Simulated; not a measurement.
# Au(110) / 4.5 Å / 2 layers Ag(110) / 5.5 Å / Au(110): current against voltage, part 2 of 2

Aim: the current through Au(110) / 4.5 Å / 2 layers Ag(110) / 5.5 Å / Au(110) against voltage, with the density solved under bias.

unnamed code; plane-wave DFT, PBE, PAW files; density and current solved under bias between two reservoirs (Landauer), atoms on ideal sites.

So far. Step 2 (With a voltage probe of 50 meV): The biased cycles converged, and the potential of a lead differs from one period to the next by at most 92 meV, more than the few hundredths of an eV wanted.

### 3. Coherent transport alone

The probe is taken away, which leaves coherent transport: elastic scattering and the film's resonances stay, the loss of phase and energy in the film goes, and states bound in the film are filled by rule, by the side they lie on.

Input file input.yaml:

```yaml
crystal:
  lattice:
    - [2.8837582304, 0.0, 0.0]
    - [0.0, 4.07825, 0.0]
    - [0.0, 0.0, 71.5904594978]
  atoms:
    - { symbol: Au, position: [0.0, 0.0, 0.0977783918] }
    - { symbol: Au, position: [0.5, 0.5, 0.117919052] }
    - { symbol: Au, position: [0.0, 0.0, 0.1380597121] }
    - { symbol: Au, position: [0.5, 0.5, 0.1582003723] }
    - { symbol: Au, position: [0.0, 0.0, 0.1783410325] }
    - { symbol: Au, position: [0.5, 0.5, 0.1984816926] }
    - { symbol: Au, position: [0.0, 0.0, 0.2186223528] }
    - { symbol: Au, position: [0.5, 0.5, 0.2387630129] }
    - { symbol: Au, position: [0.0, 0.0, 0.2589036731] }
    - { symbol: Au, position: [0.5, 0.5, 0.2790443332] }
    - { symbol: Au, position: [0.0, 0.0, 0.2991849934] }
    - { symbol: Au, position: [0.5, 0.5, 0.3193256535] }
    - { symbol: Au, position: [0.0, 0.0, 0.3394663137] }
    - { symbol: Au, position: [0.5, 0.5, 0.3596069739] }
    - { symbol: Au, position: [0.0, 0.0, 0.379747634] }
    - { symbol: Au, position: [0.5, 0.5, 0.3998882942] }
    - { symbol: Au, position: [0.0, 0.0, 0.4200289543] }
    - { symbol: Ag, position: [0.5, 0.5, 0.4828864919] }
    - { symbol: Ag, position: [0.0, 0.0, 0.5031451664] }
    - { symbol: Au, position: [0.0, 0.0, 0.5799710457] }
    - { symbol: Au, position: [0.5, 0.5, 0.6001117058] }
    - { symbol: Au, position: [0.0, 0.0, 0.620252366] }
    - { symbol: Au, position: [0.5, 0.5, 0.6403930261] }
    - { symbol: Au, position: [0.0, 0.0, 0.6605336863] }
    - { symbol: Au, position: [0.5, 0.5, 0.6806743465] }
    - { symbol: Au, position: [0.0, 0.0, 0.7008150066] }
    - { symbol: Au, position: [0.5, 0.5, 0.7209556668] }
    - { symbol: Au, position: [0.0, 0.0, 0.7410963269] }
    - { symbol: Au, position: [0.5, 0.5, 0.7612369871] }
    - { symbol: Au, position: [0.0, 0.0, 0.7813776472] }
    - { symbol: Au, position: [0.5, 0.5, 0.8015183074] }
    - { symbol: Au, position: [0.0, 0.0, 0.8216589675] }
    - { symbol: Au, position: [0.5, 0.5, 0.8417996277] }
    - { symbol: Au, position: [0.0, 0.0, 0.8619402879] }
    - { symbol: Au, position: [0.5, 0.5, 0.882080948] }
    - { symbol: Au, position: [0.0, 0.0, 0.9022216082] }
kpoints:
  mp_grid: { grid: [7, 5, 1] }
hamiltonian:
  xc: pbe
scf:
  occupations: { method: fermi_dirac, width: 0.1 }
  max_iter: 80
output:
  current_voltage:
    leads: [[7, 9], [26, 28]]
    bias: [0.5]
    kmesh: [12, 10]
    de: 0.036
    electrode_ends: [16, 19]
  write_potential: true
  write_density: true
  volumetric_format: npy
```

The run is started by

```sh
$ dft run input.yaml --threads 4 --pin off --max-ram 15360MiB --backend cpu --events-out ev --progress --plain --runs-dir out
```

Numbers of over 12 decimals in the logs are rounded to 6 here.

The log of the run:

```text
[...]
Crystal: 36 atoms, lattice volume = 841.953 Å³
Basis set: ecut = 420 eV, 16459 PW (Γ)
Bands: 411, of which v1, the nominal top of the filled ones, is band 342 counted from 1 (341 counted from 0)
Symmetry: 4 space group operations
[...]
k-points: 12 of 35
[...]
SCF iter   1: F=—  HF=-462254.060087 eV  |F-HF|=—  |Δ(HF+E_count)|=         —  Δρ=4.62e-3  dr2=2.52e1  ethr=1.77e-3  ⟨swp⟩=5.8  Hψ=18283  notcnv=0  defer=315
[...]
SCF iter   9: F=-462253.797069 eV  HF=-462253.797069 eV  |F-HF|=8.61e-9  |Δ(HF+E_count)|=   3.89e-8  Δρ=1.05e-6  dr2=2.11e-8  ethr=1.46e-11  ⟨swp⟩=14.2  Hψ=23193  notcnv=0
SCF 1 converged in 9 iterations: F = -462253.797069 eV  dr2 = 2.11e-8
[...]
bias +0 V, iteration  1: dr2 1.57e-1 eV, mean Fermi level 13.5846 eV
bias +0 V, iteration  2: dr2 1.89e-2 eV, mean Fermi level 13.5821 eV
bias +0 V, iteration  3: dr2 2.22e-3 eV, mean Fermi level 13.5843 eV
bias +0 V, iteration  4: dr2 2.71e-4 eV, mean Fermi level 13.5845 eV
bias +0 V, iteration  5: dr2 3.64e-6 eV, mean Fermi level 13.5848 eV
bias +0 V, iteration  6: dr2 4.23e-7 eV, mean Fermi level 13.5849 eV
bias +0 V, iteration  7: dr2 1.02e-8 eV, mean Fermi level 13.5848 eV
bias +0.5 V, iteration  1: dr2 8.63e1 eV, mean Fermi level 13.5621 eV
bias +0.5 V, iteration  2: dr2 8.53e0 eV, mean Fermi level 13.5613 eV
bias +0.5 V, iteration  3: dr2 3.73e-1 eV, mean Fermi level 13.5688 eV
bias +0.5 V, iteration  4: dr2 4.44e-3 eV, mean Fermi level 13.5690 eV
bias +0.5 V, iteration  5: dr2 2.25e-5 eV, mean Fermi level 13.5692 eV
bias +0.5 V, iteration  6: dr2 3.24e-6 eV, mean Fermi level 13.5692 eV
bias +0.5 V, iteration  7: dr2 1.31e-6 eV, mean Fermi level 13.5692 eV
bias +0.5 V, iteration  8: dr2 1.67e-7 eV, mean Fermi level 13.5692 eV
bias +0.5 V, iteration  9: dr2 1.63e-8 eV, mean Fermi level 13.5692 eV
transmission: 175 of 1722 steps passed
transmission: 345 of 1722 steps passed
[...]
transmission: 1764 of 1764 steps passed
[...]
SCF converged after 9 iterations
Free energy (F): -462253.797069 eV
[...]
Internal energy: -462253.477481 eV  (E = F + TS)
E sigma→0 (E₀):  -462253.637275 eV
Entropy (-TS):   -0.319588 eV (-8.877 meV/atom)
Fermi energy:    13.569300 eV
[...]
--- Band table (eV; the first three rows and the last of 12) ---
  k-point 0: bands = [... 338 lower, 11.9868, 12.1751, 12.1944, 12.7918, 12.8388, 13.3440, 13.5771, 13.7235, ... 65 higher]
  k-point 1: bands = [... 338 lower, 11.8696, 12.1081, 12.1180, 12.6563, 12.6576, 12.8244, 12.8496, 13.3377, ... 65 higher]
  k-point 2: bands = [... 338 lower, 11.7320, 11.8018, 11.8031, 11.8181, 11.8191, 11.8252, 11.8256, 11.8985, ... 65 higher]
  k-point 11: bands = [... 338 lower, 14.6622, 14.9452, 14.9453, 15.0789, 15.0808, 15.6118, 15.6123, 15.6821, ... 65 higher]
--- Current–voltage curve ---
[...]
electrodes : end at 30.07 and 41.52 Å
  density    : 432 bands, filled at a thermal energy of 1.000e-1 eV; current at 300 K
[...]
At 0 V the conductance is 2.9250e-6 S, 2.4871e13 S/m².
```

It took 11 min on 4 threads of Intel Xeon Platinum 8375C at 2.90GHz (Ice Lake), shared host; peak memory 8.1 GiB; 41 min of CPU time.

This step gave:

```yaml
conductance_at_0_v: 2.49e13 S/m²
conductance_at_0_v_per_cell: 0.03775 G₀
current_at_0p5_v: 9.00e-7 A
voltage_drop_at_0p5_v: 0.4914 V
i_v_at_the_lowest_positive_bias_per_cell: 0.02323 G₀
```

Cell area 11.761 Å². The current through one cell, I by bias:

| bias (V) | current through one cell, I (μA) |
| --- | --- |
| 0.000 | 0 |
| 0.500 | 0.900 |

Curves for up to five of the biases; the window between the two Fermi levels is ±V/2. The transmission per spin, zone mean by energy, zero at the mean Fermi level; read off at these points:

| energy (eV) | 0 V | 0.5 V |
| --- | --- | --- |
| -0.540 | - | 0.00180 |
| -0.504 | - | 0.00145 |
| -0.432 | - | 0.00246 |
| -0.396 | - | 0.00266 |
| -0.324 | - | 0.00610 |
| -0.288 | 0.0194 | 0.00401 |
| -0.216 | 0.0170 | 0.00552 |
| -0.180 | 0.0165 | 0.00669 |
| -0.144 | 0.0220 | 0.00786 |
| -0.072 | 0.0289 | 0.0118 |
| -0.036 | 0.0339 | 0.0266 |
| 0.000 | 0.0382 | 0.0181 |
| 0.036 | 0.0419 | 0.0225 |
| 0.072 | 0.0450 | 0.0273 |
| 0.144 | 0.0478 | 0.0371 |
| 0.180 | 0.0513 | 0.0410 |
| 0.216 | 0.0477 | 0.0451 |
| 0.252 | 0.0514 | 0.0482 |
| 0.288 | 0.0479 | 0.0502 |
| 0.324 | - | 0.0510 |
| 0.396 | - | 0.0527 |
| 0.432 | - | 0.0510 |
| 0.504 | - | 0.0555 |
| 0.540 | - | 0.0599 |

Open channels of the leads at 0 V, zone mean against energy, zero at the Fermi level:

| energy (eV) | channels left | channels right |
| --- | --- | --- |
| -0.288 | 1.44 | 1.44 |
| -0.252 | 1.44 | 1.44 |
| -0.216 | 1.44 | 1.44 |
| -0.180 | 1.43 | 1.43 |
| -0.144 | 1.41 | 1.41 |
| -0.108 | 1.41 | 1.41 |
| -0.072 | 1.38 | 1.38 |
| -0.036 | 1.41 | 1.41 |
| 0.000 | 1.41 | 1.41 |
| 0.036 | 1.41 | 1.41 |
| 0.072 | 1.41 | 1.41 |
| 0.108 | 1.41 | 1.41 |
| 0.144 | 1.41 | 1.41 |
| 0.180 | 1.43 | 1.43 |
| 0.216 | 1.43 | 1.43 |
| 0.252 | 1.39 | 1.39 |
| 0.288 | 1.46 | 1.46 |

Hartree potential energy less that at 0 V, planar mean, 0.5 V against z:

| z (Å) | Hartree potential energy less that at 0 V, planar mean, 0.5 V (eV) |
| --- | --- |
| 0.0 | -0.0211 |
| 2.5 | 0.0910 |
| 5.0 | 0.200 |
| 7.5 | 0.233 |
| 10.0 | 0.233 |
| 12.5 | 0.233 |
| 15.0 | 0.232 |
| 17.5 | 0.231 |
| 20.0 | 0.230 |
| 22.5 | 0.231 |
| 25.0 | 0.231 |
| 27.5 | 0.231 |
| 30.0 | 0.232 |
| 32.5 | 0.213 |
| 35.0 | 0.181 |
| 37.5 | 0.123 |
| 40.0 | -0.209 |
| 42.5 | -0.258 |
| 45.0 | -0.262 |
| 47.5 | -0.262 |
| 50.0 | -0.260 |
| 52.5 | -0.260 |
| 55.0 | -0.262 |
| 57.5 | -0.265 |
| 60.0 | -0.265 |
| 62.5 | -0.263 |
| 65.0 | -0.263 |
| 67.5 | -0.203 |
| 70.0 | -0.0925 |

The conductance at 0 V is 2.5e13 S/m², 4.6 % over the 2.4e13 S/m² of the last finished run.

### 4. What came out

| Item | Value |
| --- | --- |
| conductance at 0 V, with the probe | 2.4e13 S/m² |
| current density at 0.5 V, with the probe | 7.85e12 A/m² |
| voltage drop at 0.5 V, with the probe | 0.491 V |

In words: With the voltage probe the junction passes 7.8e12 A/m² at 0.5 V and has a conductance of 2.4e13 S/m² at 0 V. With 0.036 G0 per surface cell the junction is in the tunnelling regime. 98.2 % of the bias falls between the cuts in the two leads at 0.5 V, the rest at the reservoirs. The conductance at 0 V is 1.5 times I/V at 0.5 V: with the probe the transmission lists the coherent part alone, so this isn't traced here. The leads' potential fails to repeat by up to 92 meV, more than the few hundredths of an eV wanted. On every other k-point the current with the probe differs by up to 6.8 % (at 0.5 V), a sign, though no proof, that the mesh serves. On every other k-point the current without the probe differs by up to 8.3 % (at 0.5 V), a sign, though no proof, that the mesh serves. With the voltage probe the current at 0.5 V is 1.03 times that of coherent transport alone, a difference no larger than the currents' own change on the half mesh. Spin-orbit coupling is left out, which matters for Au.

[Logs are printed without paths, hosts, clocks, repeated set-up lines and the standing remarks that a program may print on its own settings, such as how far it seeks lower states.]

[Hosts, paths, dates, database ids (printed as entryN), source tags and the programs' standing remarks are cut or masked in the printed files.]
